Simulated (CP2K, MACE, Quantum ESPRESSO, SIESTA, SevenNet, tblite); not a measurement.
# Binding in WS2 on Sb(0001) (45 atoms), from plane waves to learned potentials

How much energy holds the two parts of WS2 on Sb(0001) (45 atoms) together at one geometry, and how far do cheaper bases, tight binding and learned potentials lie from plane waves?

The results are calculated values.

### Step 1. The cell

The cell holds 45 atoms (24 Sb, 7 W and 14 S), with edges of 8.41, 8.41 and 30.59 Å. Recipe: 1 layer(s) of WS2 at its own lattice constant on a slab of Sb(0001) strained in the plane by up to 4.0 % to a common cell of 61 Å^2; gaps of 3.25 Å as starting values, 15 Å of vacuum, lowest layers held; not relaxed, displaced by a Gaussian of 0.01 Å. Lattice constants are starting values near those of PBE. Regions: Sb(0001), 24 atoms; WS2, 21 atoms.

### Step 2. The reference input

Quantum ESPRESSO 7.5: Kohn-Sham DFT, PBE+D3(BJ), SSSP efficiency 1.3.0 pseudopotentials, plane waves. Its input, pw.in, for the unchanged cell:

```
&control
  calculation = 'scf'
  pseudo_dir = './pseudo'
  outdir = './tmp'
  disk_io = 'none'
  tprnfor = .true.
/
&system
  ibrav = 0
  nat = 45
  ntyp = 3
  ecutwfc = 45
  ecutrho = 360
  nosym = .true.
  occupations = 'smearing'
  smearing = 'fd'
  degauss = 0.003675
  vdw_corr = 'dft-d3'
  dftd3_version = 4
  dftd3_threebody = .false.
/
&electrons
  conv_thr = 2.3e-07
  electron_maxstep = 100
  mixing_beta = 0.2
  mixing_mode = 'local-TF'
  diagonalization = 'david'
/
ATOMIC_SPECIES
Sb 121.760 Sb.upf
W 183.840 W.upf
S 32.060 S.upf
CELL_PARAMETERS angstrom
8.41349 -0.00000 0.00000
4.20674 7.28630 0.00000
0.00000 0.00000 30.59383
ATOMIC_POSITIONS crystal
Sb 0.16902 0.16583 0.24497
Sb 0.33146 0.33452 0.29464
Sb 0.50260 0.99896 0.37055
Sb 0.16537 0.16867 0.42002
[... 39 atom lines left out ...]
S 0.95353 0.80928 0.75466
S 0.95054 0.81028 0.65248
K_POINTS gamma
```

```console
$ OMP_NUM_THREADS=1 mpirun -np 4 pw.x -in pw.in > output.txt
```

Wall time 11 min (4 MPI ranks of Arm Neoverse V2, shared host); peak memory 5.5 GiB.

It converged with an r.m.s. force component of 0.19 eV/Å.

### Step 3. Levels of theory

Every level solves the same cells as single points, and levels with atom-centred bases add cells with ghost atoms. CPU time is summed over a level's finished runs, on a host shared with the other runs, so it is rough; the force column is the median over cells of the r.m.s. difference of force components from the reference.

| level | basis or training data | k-points | runs finished | CPU time | peak memory (GiB) | force difference (meV/Å) |
| --- | --- | --- | --- | --- | --- | --- |
| QE, PBE+D3(BJ) | plane waves, SSSP efficiency, 45/360 Ry | Γ | 7 of 7 | 5.6 h | 5.5 | reference |
| CP2K double zeta, PBE+D3(BJ) | DZVP-MOLOPT-SR, GTH-PBE potentials, 600 Ry | Γ | 9 of 9 | - | - | 47 |
| CP2K triple zeta, PBE+D3(BJ) | TZVP-UZH, GTH-PBE potentials, 600 Ry | Γ | 9 of 9 | - | - | 47 |
| CP2K double zeta, PBEsol | DZVP-MOLOPT-SR, GTH-PBE potentials, 600 Ry | Γ | 9 of 9 | - | - | 95 |
| CP2K double zeta, revPBE+D3(BJ) | DZVP-MOLOPT-SR, GTH-PBE potentials, 600 Ry | Γ | 9 of 9 | - | - | 57 |
| tblite GFN1-xTB | tight binding with its own dispersion term | Γ | 7 of 7 | - | - | 245 |
| MACE MPA-0 medium | trained on PBE(+U) plane-wave data | - | 7 of 7 | - | - | 157 |
| SevenNet l3i5 | trained on PBE(+U) plane-wave data | - | 7 of 7 | - | - | 146 |

The reference's own r.m.s. force component runs from 124 to 217 meV/Å over these cells.

### Step 4. Interaction energy

Whole cell less its two parts, each frozen at its place in the whole and solved in the same cell at the same level, so that each level's energy zero cancels. The face is 61.30 Å²; the nearest atoms of the two parts stand 3.37 Å apart. Counterpoise: each part solved again with the other's basis functions left in place, without its atoms.

```
                          level  interaction (eV)  per area (meV/Å²)  with counterpoise (meV/Å²)  pairwise dispersion term (meV/Å²)  the rest (meV/Å²)  net force on the upper part, outwards (eV/Å)
                 QE, PBE+D3(BJ)            -1.487              -24.3                           -                              -28.4                4.1                                         -0.41
   CP2K double zeta, PBE+D3(BJ)            -1.690              -27.6                       -24.1                              -28.0                0.5                                         -0.45
   CP2K triple zeta, PBE+D3(BJ)            -1.554              -25.3                       -23.8                              -28.0                2.7                                         -0.39
       CP2K double zeta, PBEsol            -0.449               -7.3                        -3.7                                  -                  -                                         -0.07
CP2K double zeta, revPBE+D3(BJ)            -2.522              -41.1                       -37.7                              -49.4                8.2                                         -1.03
                tblite GFN1-xTB            -5.373              -87.6                           -                                  -                  -                                         -4.51
              MACE MPA-0 medium             0.634               10.3                           -                                  -                  -                                          1.21
                  SevenNet l3i5             0.486                7.9                           -                                  -                  -                                          0.96
```

The rest is the uncorrected interaction less the dispersion term. Worked for the reference: -80164.0110 eV for the whole, less -60391.1789 and -19771.3452 eV for the parts, leaves -1.4869 eV; over 61.30 Å² that is -24.3 meV/Å², or -0.39 J/m².

### Step 5. Moving the upper part

The upper part is moved rigidly along the normal; energies are in meV/Å², less that of the unmoved cell at the same level, with no counterpoise.

```
                          level  -0.3 Å  +0.4 Å  +1.2 Å    +3 Å
                 QE, PBE+D3(BJ)   -0.73    3.44   10.76   19.16
   CP2K double zeta, PBE+D3(BJ)   -0.57    4.01   12.69   22.83
   CP2K triple zeta, PBE+D3(BJ)   -0.38    3.59   11.55   20.53
       CP2K double zeta, PBEsol    1.31    1.41    4.65    7.14
CP2K double zeta, revPBE+D3(BJ)   -3.67    7.44   20.85   34.82
                tblite GFN1-xTB  -24.46   25.57   57.63   78.99
              MACE MPA-0 medium    7.23   -6.72  -11.59  -10.34
                  SevenNet l3i5    6.62   -4.57   -7.77   -7.93
```

### Step 6. Findings

With plane waves (PBE+D3(BJ)) the parts bind by 24.3 meV/Å² at this geometry: the dispersion term gives -28.4 and the rest 4.1 meV/Å². The reference's net force on the upper part is 0.41 eV/Å towards the lower one, so its minimum lies at another spacing. CP2K double zeta, PBE+D3(BJ) gives -27.6 meV/Å²; counterpoise takes 3.5 off the binding and leaves -24.1, closer to the reference, which lies between the two.

CP2K triple zeta, PBE+D3(BJ) gives -25.3 meV/Å²; counterpoise takes 1.5 off the binding and leaves -23.8, closer to the reference, which lies between the two. CP2K double zeta, PBE+D3(BJ) and CP2K triple zeta, PBE+D3(BJ) share the reference's dispersion term within 1 meV/Å², so agreement with it tests only the rest. The net force on the upper part has the other sign in MACE MPA-0 medium and SevenNet l3i5. Other functionals: CP2K double zeta, PBEsol -7.3 (-3.7 with counterpoise) and CP2K double zeta, revPBE+D3(BJ) -41.1 (-37.7 with counterpoise) meV/Å², to be set against -27.6 (-24.1 with counterpoise) for PBE+D3(BJ) in the same program and basis. The learned potentials give 10.3 (MACE MPA-0 medium) and 7.9 (SevenNet l3i5) meV/Å². They carry no dispersion term, so the fair yardstick is the reference without it, 4.1 meV/Å². tblite GFN1-xTB gives -87.6 meV/Å², 3.6 times the reference. Among the positions run, the reference is lowest at -0.3 Å, an end of the range; CP2K double zeta, PBEsol at the unmoved cell, MACE MPA-0 medium at +1.2 Å and SevenNet l3i5 at +3 Å.

**Limits.** The parts are frozen, so their deformation isn't counted. Without counterpoise, atom-centred bases tend to overbind, since each part borrows the other's functions; counterpoise can overcorrect a small basis. The parts also feel their periodic images across the vacuum, and no dipole correction is made. No level relaxed the geometry, so these aren't equilibrium binding energies. The reference samples only Γ, in a cell whose shortest periodic width is 7 Å. Spin–orbit coupling is left out, which matters for the levels of the heavy elements. The reference isn't exact: its cutoffs and mesh weren't converged further here. The learned potentials mimic data converged in k, so the sampling error of the reference's coarse mesh counts against them here, while programs on the same mesh share it. CP2K warns in some runs that its smearing reaches the highest orbitals computed, so too few empty orbitals were added. The reference has no spin polarisation, so local moments can't form. Where levels are smeared, the DFT runs use Fermi–Dirac occupations at 580 K (0.05 eV), and energies are free energies.

[Logs are printed without paths, hosts, clocks, repeated set-up lines and the standing remarks that a program may print on its own settings, such as how far it seeks lower states.]

[Hosts, paths, dates, database ids (printed as entryN), source tags and the programs' standing remarks are cut or masked in the printed files.]
